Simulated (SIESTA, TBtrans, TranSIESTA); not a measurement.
# 5 atomic layers of CdS(001), S-terminated, between Ag(100) leads: electron transport, part 3 of 4

Which level of theory is enough for the transmission of 5 atomic layers of CdS(001), S-terminated, between Ag(100) leads? The current runs along the third cell vector; the first and last atoms are layers of the leads.

SIESTA 5.4.2, TranSIESTA 5.4.2 and TBtrans 5.4.2; PBE, numerical atomic orbitals (DZP), PseudoDojo norm-conserving files converted to PSML; other levels are named step by step (the session's first sound run).

So far. Step 2 (One principal layer of the lead): SIESTA lists orbital radii in bohr. The longest on the lead's atoms, 6.90 bohr, is 3.65 Å, so two such orbitals overlap up to 7.30 Å; the nearest atoms of layers two apart are 10.58 Å apart. The projectors of the pseudopotentials let the Hamiltonian reach a little farther than the overlap. Step 3 (The junction at zero bias, case PBE, DZP): The open region is not held to a fixed charge; it ends 0.0038 electron over neutrality, which is small.

## Step 4: Transmission at zero bias, case PBE, DZP

This step: PBE, numerical atomic orbitals (DZP), PseudoDojo norm-conserving files converted to PSML; open system by non-equilibrium Green functions (TBtrans 5.4.2).

With the Hamiltonian fixed, the transmission follows on an energy grid along the real axis; no further self-consistency is needed.

File TBT.fdf:

```
TS.Voltage 0 eV
%block TBT.k
  12 0 0 0.0
  0 12 0 0.0
  0 0 1 0.0
%endblock TBT.k
%block TBT.Contour.line
  from -1.02 eV to 1.02 eV
  delta 0.04 eV
  method mid-rule
%endblock TBT.Contour.line
TBT.T.Bulk true
TBT.DOS.Gf true
TBT.T.Eig 0
TBT.Elecs.Eta 0.0001 eV
%include DEV.fdf
```

Launch:

```console
$ OMP_NUM_THREADS=1 mpirun -n 4 tbtrans TBT.fdf > dzp.tbt0.out
```

Log:

```text
[set-up: chosen lines alone; mixer, timer, moment and ruler lines and repeats of a warning are left out throughout]
                           *  WELCOME TO TBtrans  *
reinit: Reading from file TBT.fdf
reinit: System Label: DEV
tbt: Number of transport k-points = 74
tbt: Electronic temperature (reference)             =  300.0000 K
tbt: No applied bias
tbt:           >> Electrodes <<
tbt: >> Left
tbt:   Chemical shift                               =    0.000000 eV
tbt:   Electronic temperature                       =  300.000000 K
tbt:   Electrode self-energy imaginary Eta          =  0.1000E-03 eV
tbt: >> Right
tbt:   Chemical shift                               =    0.000000 eV
tbt:   Electronic temperature                       =  300.000000 K
tbt:   Electrode self-energy imaginary Eta          =  0.1000E-03 eV
ts:              >> TBtrans contour <<
 Left principal cell is perfect!
 Right principal cell is perfect!
Region (15): [A]-device
  [ 9 -- 23 ]
  [ 1 -- 8 ]
  [ 9 -- 14 ]
  [ 24 -- 31 ]
  [ 17 -- 23 ]
Region (3): [TRI] device region
tbt: [memory] sum of electrode and sparse: 10.988 MB
tbt: Estimated file size of DEV.TBT.nc: 8.273 MB
[...]
Currents (ensure entire Fermi function window):
Left -> Right, V [V] / I [A]:  0.00000     V /  0.00000     A
Left -> Right, V [V] / P [W]:  0.00000     V /  0.00000     W
```

The job ended after 6.3 min (4 MPI ranks of Arm Neoverse V1, shared host; peak memory 0.22 GiB).

This step gave:

```
transmission at the Fermi level : 0.05281
open channels of the lead       : 1.840
conductance                     : 0.05295 G₀
conductance per area            : 2.38e13 S/m²
thermopower                     : -4.390 μV/K
```

One spin. Transmission against energy, zero at the Fermi level:

energy (eV), transmission and a bar from the least value:
```
   -1.000      0.066 ####
   -0.920      0.061 ##
   -0.880      0.058 ##
   -0.800      0.055 #
   -0.720      0.052 #
   -0.640      0.050 
   -0.600      0.049 
   -0.520      0.048 
   -0.440      0.048 
   -0.360      0.048 
   -0.320      0.048 
   -0.240      0.048 
   -0.160      0.049 
   -0.120      0.050 
   -0.040      0.052 #
    0.000      0.053 #
    0.040      0.054 #
    0.120      0.057 ##
    0.160      0.059 ##
    0.240      0.066 ####
    0.320      0.080 ######
    0.360      0.092 ########
    0.400      0.108 ###########
    0.440      0.088 ########
    0.520      0.099 ##########
    0.600      0.112 ############
    0.640      0.119 #############
    0.720      0.135 ################
    0.800      0.153 ####################
    0.880      0.174 ########################
    0.920      0.185 ##########################
    1.000      0.207 ##############################
```

At the mean Fermi level; k in fractions of b1, b2. Transmission by k, the first 40 of 74 rows:

```
      k1       k2    weight         t
 -0.4167        0   0.01389    0.1037
 -0.3333        0   0.01389    0.1315
   -0.25        0   0.01389    0.1683
 -0.1667        0   0.01389   0.08894
-0.08333        0   0.01389    0.3651
       0        0  0.006944    0.5641
     0.5        0  0.006944   0.09795
 -0.4167  0.08333   0.01389   0.05953
 -0.3333  0.08333   0.01389   0.06906
   -0.25  0.08333   0.01389    0.0764
 -0.1667  0.08333   0.01389    0.0342
-0.08333  0.08333   0.01389    0.2049
       0  0.08333   0.01389    0.3652
 0.08333  0.08333   0.01389    0.2049
  0.1667  0.08333   0.01389    0.0342
    0.25  0.08333   0.01389    0.0764
  0.3333  0.08333   0.01389   0.06906
  0.4167  0.08333   0.01389   0.05953
     0.5  0.08333   0.01389   0.05865
 -0.4167   0.1667   0.01389   0.01245
 -0.3333   0.1667   0.01389   0.01257
   -0.25   0.1667   0.01389  0.008717
 -0.1667   0.1667   0.01389  0.002205
-0.08333   0.1667   0.01389   0.03425
       0   0.1667   0.01389   0.08911
 0.08333   0.1667   0.01389   0.03425
  0.1667   0.1667   0.01389  0.002205
    0.25   0.1667   0.01389  0.008717
  0.3333   0.1667   0.01389   0.01257
  0.4167   0.1667   0.01389   0.01245
     0.5   0.1667   0.01389   0.01383
 -0.4167     0.25   0.01389   1.11e-4
 -0.3333     0.25   0.01389   5.61e-4
   -0.25     0.25   0.01389   7.61e-6
 -0.1667     0.25   0.01389   0.00872
-0.08333     0.25   0.01389   0.07631
       0     0.25   0.01389    0.1682
 0.08333     0.25   0.01389   0.07631
  0.1667     0.25   0.01389   0.00872
    0.25     0.25   0.01389   7.61e-6
```

Mulliken DOS an atom, one spin over height of the atomic layer and energy from the Fermi level.

Ten even steps from '0' (0.027 states/eV) to '9' (0.162 states/eV), each cell a mean:
```
5633133566
5533133566
6532023566
6522022577
6521012577
6521012577
7621012687
8621012699
6520002577
5520002566
6530003576
6530003577
6530003577
6530003476
7530003586
7530003588
7540004587
6440004465
5440004465
5440004465
5450105464
5460106465
```
Columns: height of the atomic layer (Å) from 9.34 to 24.6 (not evenly spaced); rows upwards: energy from the Fermi level (eV) from -1 to 1.

One spin. Open channels of the lead against energy, zero at the Fermi level:

```
energy (eV)  open channels of the lead
     -1.000                       1.53
     -0.920                       1.56
     -0.800                       1.67
     -0.720                       1.67
     -0.600                       1.67
     -0.520                       1.70
     -0.440                       1.76
     -0.320                       1.81
     -0.240                       1.78
     -0.160                       1.84
     -0.040                       1.84
      0.000                       1.84
      0.040                       1.84
      0.160                       1.78
      0.240                       1.87
      0.320                       1.92
      0.440                       1.87
      0.520                       1.92
      0.600                       1.92
      0.720                       1.92
      0.800                       1.98
      0.920                       1.92
      1.000                       1.92
```

One spin; device region. Table of density of states, device by energy, zero at the Fermi level; read off at these points:

```csv
energy (eV),"density of states, device (states/eV)"
-1.000,1.34
-0.960,1.31
-0.880,1.25
-0.840,1.25
-0.800,1.25
-0.720,1.25
-0.680,1.24
-0.640,1.23
-0.560,1.49
-0.520,1.39
-0.440,1.55
-0.400,1.49
-0.360,1.45
-0.280,1.34
-0.240,1.33
-0.200,1.36
-0.160,1.38
-0.120,1.38
-0.080,1.37
-0.040,1.36
0.000,1.35
0.040,1.33
0.080,1.32
0.120,1.29
0.200,1.31
0.240,1.35
0.280,1.53
0.360,1.67
0.400,1.65
0.440,1.31
0.520,1.43
0.560,1.44
0.600,1.44
0.640,1.44
0.680,1.43
0.720,1.42
0.800,1.42
0.840,1.41
0.880,1.40
0.960,1.44
1.000,1.46
```

The conductance is 0.0529 G0. The thermopower is negative, since T(E) rises through the Fermi level. By hand: With G0 = 2e²/h = 77.48 µS, G = 0.0529 × 77.48 µS = 4.10 µS, a resistance of 244 kΩ a cell. Mott's formula S = −(π²k²T/3e) d ln T/dE has the factor 7.33 µV/K × eV at 300 K; T(−0.05 eV) = 0.05140 and T(+0.05 eV) = 0.05452 give a slope of 0.590 per eV and S ≈ -4.32 µV/K, against -4.39 from the full integral. Per area that is a resistance of 0.0420 Ω µm².

## Step 5: Self-consistent junction, 0 V, case basis TZP

This step: PBE, numerical atomic orbitals (TZP), PseudoDojo norm-conserving files converted to PSML; open system by non-equilibrium Green functions (TranSIESTA 5.4.2).

Changed here: basis TZP. A smaller basis is cheaper as a rule and a larger one more complete; the conductance shows what that is worth. The electrode was run again at this level first.

File DEV.fdf:

```
SystemLabel DEV
NumberOfAtoms 31
NumberOfSpecies 3
%block ChemicalSpeciesLabel
  1 47 Ag
  2 16 S
  3 48 Cd
%endblock ChemicalSpeciesLabel
LatticeConstant 1.0 Ang
%block LatticeVectors
  4.150000 0.000000 0.000000
  0.000000 4.150000 0.000000
  0.000000 0.000000 33.970360
%endblock LatticeVectors
AtomicCoordinatesFormat Ang
%block AtomicCoordinatesAndAtomicSpecies
  0.000000 0.000000 1.037500 1
  2.075000 2.075000 1.037500 1
  2.075000 0.000000 3.112500 1
  0.000000 2.075000 3.112500 1
  0.000000 0.000000 5.187500 1
  2.075000 2.075000 5.187500 1
  2.075000 0.000000 7.262500 1
  0.000000 2.075000 7.262500 1
  0.000000 0.000000 9.337500 1
  2.075000 2.075000 9.337500 1
  2.075000 0.000000 11.412500 1
  0.000000 2.075000 11.412500 1
  0.000000 0.000000 12.945724 2
  2.075000 0.000000 14.446702 3
  2.075000 2.075000 15.947680 2
  0.000000 2.075000 17.448658 3
  0.000000 0.000000 18.949636 2
  2.075000 0.000000 20.482860 1
  0.000000 2.075000 20.482860 1
  0.000000 0.000000 22.557860 1
  2.075000 2.075000 22.557860 1
  2.075000 0.000000 24.632860 1
  0.000000 2.075000 24.632860 1
  0.000000 0.000000 26.707860 1
  2.075000 2.075000 26.707860 1
  2.075000 0.000000 28.782860 1
  0.000000 2.075000 28.782860 1
  0.000000 0.000000 30.857860 1
  2.075000 2.075000 30.857860 1
  2.075000 0.000000 32.932860 1
  0.000000 2.075000 32.932860 1
%endblock AtomicCoordinatesAndAtomicSpecies
XC.Functional GGA
XC.Authors PBE
PAO.BasisSize TZP
PAO.EnergyShift 0.01 Ry
PAO.SplitNorm 0.15
Mesh.Cutoff 300 Ry
ElectronicTemperature 300 K
Spin non-polarized
MaxSCFIterations 200
SCF.MustConverge true
SCF.DM.Tolerance 0.002
SCF.H.Tolerance 0.03 eV
TS.SCF.DM.Tolerance 0.0001
TS.SCF.H.Tolerance 2.205e-04 Ry
SCF.Mixer.Method Pulay
SCF.Mixer.Weight 0.05
SCF.Mixer.History 10
WriteMullikenPop 1
%block kgrid.MonkhorstPack
  6 0 0 0.0
  0 6 0 0.0
  0 0 2 0.0
%endblock kgrid.MonkhorstPack
%block TS.Elecs
  Left
  Right
%endblock TS.Elecs
%block TS.Elec.Left
  HS ELEC.TSHS
  DM-init bulk
  chemical-potential Left
  semi-inf-direction -A3
  electrode-position 1
  bulk true
  Eta 0.0001 eV
  Out-of-core true
  tbt.Out-of-core false
%endblock TS.Elec.Left
%block TS.Elec.Right
  HS ELEC.TSHS
  DM-init bulk
  chemical-potential Right
  semi-inf-direction +A3
  electrode-position end -1
  bulk true
  Eta 0.0001 eV
  Out-of-core true
  tbt.Out-of-core false
%endblock TS.Elec.Right
%block TS.ChemPots
  Left
  Right
%endblock TS.ChemPots
%block TS.ChemPot.Left
  mu V/2
  contour.eq
    begin
      C-Left
      T-Left
    end
%endblock TS.ChemPot.Left
%block TS.Contour.C-Left
  part circle
  from -130.0 eV + V/2 to -10 kT + V/2
  points 40
  method g-legendre
%endblock TS.Contour.C-Left
%block TS.Contour.T-Left
  part tail
  from prev to inf
  points 10
  method g-fermi
%endblock TS.Contour.T-Left
%block TS.ChemPot.Right
  mu -V/2
  contour.eq
    begin
      C-Right
      T-Right
    end
%endblock TS.ChemPot.Right
%block TS.Contour.C-Right
  part circle
  from -130.0 eV - V/2 to -10 kT - V/2
  points 40
  method g-legendre
%endblock TS.Contour.C-Right
%block TS.Contour.T-Right
  part tail
  from prev to inf
  points 10
  method g-fermi
%endblock TS.Contour.T-Right
TS.Elecs.Neglect.Principal true
TS.Contours.Eq.Pole 2.5 eV
%block TS.Contours.nEq
  neq
%endblock TS.Contours.nEq
%block TS.Contour.nEq.neq
  part line
  from -|V|/2 - 5 kT to |V|/2 + 5 kT
  delta 0.02 eV
  method mid-rule
%endblock TS.Contour.nEq.neq
Diag.ParallelOverK true
SaveElectrostaticPotential true
DM.UseSaveDM true
SolutionMethod transiesta
TS.Voltage 0 eV
TS.SCF.dQ.Converge false
TS.Contours.nEq.Eta 0.005 eV
```

Launch:

```console
$ OMP_NUM_THREADS=1 mpirun -n 4 siesta DEV.fdf > tzp.scf0.out
```

Log:

```text
[...]
initatomlists: Number of atoms, orbitals, and projectors:     31   751   558
siesta: k-grid: Number of k-points = 46
ts: Voltage                                         =    0.0000 Volts
Attempting to read DM, EDM from TSDE file... Failed...
Attempting to read DM from file... Failed...
InitMesh: MESH = 48 x 48 x 360 = 829440
[...]
iscf     Eharris(eV)        E_KS(eV)     FreeEng(eV)     dDmax    Ef(eV) dHmax(eV)
[...]
ts-scf:   14  -142291.947933  -142291.914204  -142291.914204  0.000316 -2.738387  0.050985
[...]
ts-scf:   16  -142291.887800  -142291.882417  -142291.882417  0.000041 -2.738387  0.006758
ts-q:   247.256   151.240     0.742   151.240     0.765  0.344E-02
ts-scf:   17  -142291.875615  -142291.879069  -142291.879069  0.000042 -2.738387  0.001041
[...]
SCF Convergence by DM+H criterion
max |DM_out - DM_in|         :     0.0000420875
max |H_out - H_in|      (eV) :     0.0010413496
     Q(TS) - Q(dev)          :     0.0034400629
SCF cycle converged after 17 iterations
Total charge                  [Q]  :    552.00344
Excess charge                [dQ]  :  3.44006E-03
siesta:         Total = -120088.990402
siesta:         Fermi =      -2.738387
Job completed
```

Wall time 14 min (4 MPI ranks); peak memory 1.6 GiB.

The open region is not held to a fixed charge; it ends 0.0034 electron over neutrality, which is small.

## Step 6: T(E) at 0 V, case basis TZP

This step: PBE, numerical atomic orbitals (TZP), PseudoDojo norm-conserving files converted to PSML; open system by non-equilibrium Green functions (TBtrans 5.4.2).

TBT.fdf is that of step 4.

Launch:

```console
$ OMP_NUM_THREADS=1 mpirun -n 4 tbtrans TBT.fdf > tzp.tbt0.out
```

Log:

```text
[set-up: chosen lines alone; mixer, timer, moment and ruler lines and repeats of a warning are left out throughout]
                           *  WELCOME TO TBtrans  *
reinit: Reading from file TBT.fdf
reinit: System Label: DEV
tbt: Number of transport k-points = 74
tbt: Electronic temperature (reference)             =  300.0000 K
tbt: No applied bias
tbt:           >> Electrodes <<
tbt: >> Left
tbt:   Chemical shift                               =    0.000000 eV
tbt:   Electronic temperature                       =  300.000000 K
[...]
tbt:   Electronic temperature                       =  300.000000 K
tbt:   Electrode self-energy imaginary Eta          =  0.1000E-03 eV
ts:              >> TBtrans contour <<
 Left principal cell is perfect!
 Right principal cell is perfect!
Region (15): [A]-device
  [ 9 -- 23 ]
  [ 1 -- 8 ]
  [ 9 -- 14 ]
  [ 24 -- 31 ]
  [ 17 -- 23 ]
Region (3): [TRI] device region
tbt: [memory] sum of electrode and sparse: 16.670 MB
tbt: Estimated file size of DEV.TBT.nc: 10.865 MB
[...]
Currents (ensure entire Fermi function window):
Left -> Right, V [V] / I [A]:  0.00000     V /  0.00000     A
Left -> Right, V [V] / P [W]:  0.00000     V /  0.00000     W
```

The job ended after 14 min (4 MPI ranks; peak memory 0.26 GiB).

One spin. Transmission against energy, zero at the Fermi level:

```csv
energy (eV),transmission
-1.000,0.0680
-0.920,0.0622
-0.800,0.0564
-0.720,0.0539
-0.600,0.0513
-0.520,0.0503
-0.440,0.0499
-0.320,0.0503
-0.240,0.0508
-0.160,0.0523
-0.040,0.0555
0.000,0.0569
0.040,0.0585
0.160,0.0654
0.240,0.0730
0.320,0.0862
0.400,0.119
0.440,0.0981
0.520,0.111
0.600,0.126
0.720,0.151
0.800,0.172
0.920,0.205
1.000,0.228
```

The conductance is 0.0571 G0, 7.8 % over that of the case PBE, DZP. The thermopower is negative, since T(E) rises through the Fermi level. Per area that is a resistance of 0.0389 Ω µm².

## Step 7: The junction at zero bias, case energy shift 0.02 Ry

This step: PBE, numerical atomic orbitals (DZP), PseudoDojo norm-conserving files converted to PSML; open system by non-equilibrium Green functions (TranSIESTA 5.4.2).

Changed here: energy shift 0.02 Ry. The energy shift sets how far the orbitals reach: a smaller one gives longer tails, which matter for tunnelling. The electrode was run again at this level first.

Changes to DEV.fdf since step 5:

```diff
@@ -50,4 +50,4 @@
 XC.Authors PBE
-PAO.BasisSize TZP
-PAO.EnergyShift 0.01 Ry
+PAO.BasisSize DZP
+PAO.EnergyShift 0.02 Ry
 PAO.SplitNorm 0.15
```

Launch:

```console
$ OMP_NUM_THREADS=1 mpirun -n 4 siesta DEV.fdf > short.scf0.out
```

Log:

```text
[...]
initatomlists: Number of atoms, orbitals, and projectors:     31   571   558
siesta: k-grid: Number of k-points = 46
ts: Voltage                                         =    0.0000 Volts
Attempting to read DM, EDM from TSDE file... Failed...
Attempting to read DM from file... Failed...
InitMesh: MESH = 48 x 48 x 360 = 829440
[...]
iscf     Eharris(eV)        E_KS(eV)     FreeEng(eV)     dDmax    Ef(eV) dHmax(eV)
[...]
ts-scf:   11  -142276.627708  -142276.588725  -142276.588725  0.000417 -2.015501  0.006524
[...]
ts-scf:   13  -142276.555013  -142276.585997  -142276.585997  0.000322 -2.015501  0.002752
ts-q:   247.304   151.291     0.696   151.291     0.711  0.245E-02
ts-scf:   14  -142276.585185  -142276.585601  -142276.585601  0.000007 -2.015501  0.000974
[...]
SCF Convergence by DM+H criterion
max |DM_out - DM_in|         :     0.0000074769
max |H_out - H_in|      (eV) :     0.0009739095
     Q(TS) - Q(dev)          :     0.0024498625
SCF cycle converged after 14 iterations
Total charge                  [Q]  :    552.00245
Excess charge                [dQ]  :  2.44986E-03
siesta:         Total = -120053.657385
siesta:         Fermi =      -2.015501
Job completed
```

Wall time 6.3 min (4 MPI ranks); peak memory 1.2 GiB.

The open region is not held to a fixed charge; it ends 0.0024 electron over neutrality, which is small.

## Step 8: T(E) at 0 V, case energy shift 0.02 Ry

This step: PBE, numerical atomic orbitals (DZP), PseudoDojo norm-conserving files converted to PSML; open system by non-equilibrium Green functions (TBtrans 5.4.2).

TBT.fdf is that of step 6.

Launch:

```console
$ OMP_NUM_THREADS=1 mpirun -n 4 tbtrans TBT.fdf > short.tbt0.out
```

Log:

```text
[set-up: chosen lines alone; mixer, timer, moment and ruler lines and repeats of a warning are left out throughout]
                           *  WELCOME TO TBtrans  *
reinit: Reading from file TBT.fdf
reinit: System Label: DEV
tbt: Number of transport k-points = 74
tbt: Electronic temperature (reference)             =  300.0000 K
tbt: No applied bias
tbt:           >> Electrodes <<
tbt: >> Left
tbt:   Chemical shift                               =    0.000000 eV
tbt:   Electronic temperature                       =  300.000000 K
[...]
tbt:   Electronic temperature                       =  300.000000 K
tbt:   Electrode self-energy imaginary Eta          =  0.1000E-03 eV
ts:              >> TBtrans contour <<
 Left principal cell is perfect!
 Right principal cell is perfect!
Region (15): [A]-device
  [ 9 -- 23 ]
  [ 1 -- 8 ]
  [ 9 -- 14 ]
  [ 24 -- 31 ]
  [ 18 -- 23 ]
Region (3): [TRI] device region
tbt: [memory] sum of electrode and sparse: 8.965 MB
tbt: Estimated file size of DEV.TBT.nc: 8.273 MB
[...]
Currents (ensure entire Fermi function window):
Left -> Right, V [V] / I [A]:  0.00000     V /  0.00000     A
Left -> Right, V [V] / P [W]:  0.00000     V /  0.00000     W
```

Run time: 6.3 min. Hardware: 4 MPI ranks; peak memory 0.21 GiB.

One spin. The transmission by energy, zero at the Fermi level:

| energy (eV) | transmission |
| --- | --- |
| -1.000 | 0.0635 |
| -0.920 | 0.0574 |
| -0.800 | 0.0514 |
| -0.720 | 0.0489 |
| -0.600 | 0.0462 |
| -0.520 | 0.0451 |
| -0.440 | 0.0446 |
| -0.320 | 0.0447 |
| -0.240 | 0.0455 |
| -0.160 | 0.0468 |
| -0.040 | 0.0498 |
| 0.000 | 0.0511 |
| 0.040 | 0.0527 |
| 0.160 | 0.0601 |
| 0.240 | 0.0667 |
| 0.320 | 0.0794 |
| 0.440 | 0.0912 |
| 0.520 | 0.104 |
| 0.600 | 0.118 |
| 0.720 | 0.144 |
| 0.800 | 0.165 |
| 0.920 | 0.199 |
| 1.000 | 0.222 |

The conductance is 0.0513 G0, 3.1 % under that of the case PBE, DZP. The thermopower is negative, since T(E) rises through the Fermi level. Per area that is a resistance of 0.0433 Ω µm².

[end of part 3 of 4]

[Logs are printed without paths, hosts, clocks, repeated set-up lines and the standing remarks that a program may print on its own settings, such as how far it seeks lower states.]

[Hosts, paths, dates, database ids (printed as entryN), source tags and the programs' standing remarks are cut or masked in the printed files.]

[The hand estimate by Mott's formula is printed only where it lies within 25 % of the full integral.]
